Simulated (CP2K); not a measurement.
Consider phosphinine at its PBE geometry (Å).

```xyz
11

C    -0.2515    1.1260    0.0563
C    -1.3024    0.2056   -0.0171
C    -1.1047   -1.1737   -0.0885
P     0.4404   -1.9722   -0.0991
C     1.5001   -0.5966   -0.0003
C     1.0918    0.7360    0.0636
H    -0.4882    2.1888    0.1103
H    -2.3249    0.5908   -0.0174
H    -1.9873   -1.8161   -0.1431
H     2.5729   -0.8054    0.0115
H     1.8538    1.5168    0.1238
```

Method: CP2K XAS_TDP, all-electron GAPW, PBEh(45%), aug-cc-pVDZ, TDA, GW2X-corrected core level, ZORA, spin–orbit coupling.

Question: Where do the P L₂,₃-edge lines lie, and how strong are they?

Leading lines: P4 134.73 eV. The leading line of an atom is its first one with 35 % of the strongest within 2.5 eV of its lowest line over the strength cut. Core ionisation energies at this level: P4 137.15/137.15/137.97 eV; the 2p½ level lies 0.82 eV above the 2p3/2 pair.

The first six lines of each atom computed with a strength over 0.0003:

| atom | energy (eV) | states | strength, one atom | above the computed threshold |
| --- | --- | --- | --- | --- |
| P4 (bonded to 2 C) | 133.91 | 4 | 0.0005 |  |
|  | 133.97 | 4 | 0.0013 |  |
|  | 134.56 | 1 | 0.0005 |  |
|  | 134.73 | 2 | 0.0022 |  |
|  | 134.77 | 4 | 0.0008 |  |
|  | 134.91 | 1 | 0.0020 |  |

Lines are vertical, at one geometry, with no vibrational structure. GW2X ionisation energies and lines can be off by 1 to 2 eV either way, and a good line position may hide errors that cancel. Rydberg lines, and the discretised continuum above threshold, depend on the basis and the box.

The run (CP2K, core-level spectrum, PBEh(45%), all-electron, C5H5P, 11 atoms, basis aug-cc-pVDZ) took 28 s on 2 threads of Arm Neoverse V1, shared host.

[Banner, clock and machine lines of the logs are left out without a mark of their own.]

[Logs are printed without paths, hosts, clocks, repeated set-up lines and the standing remarks that a program may print on its own settings, such as how far it seeks lower states.]

[Hosts, paths, dates, database ids (printed as entryN), source tags and the programs' standing remarks are cut or masked in the printed files.]
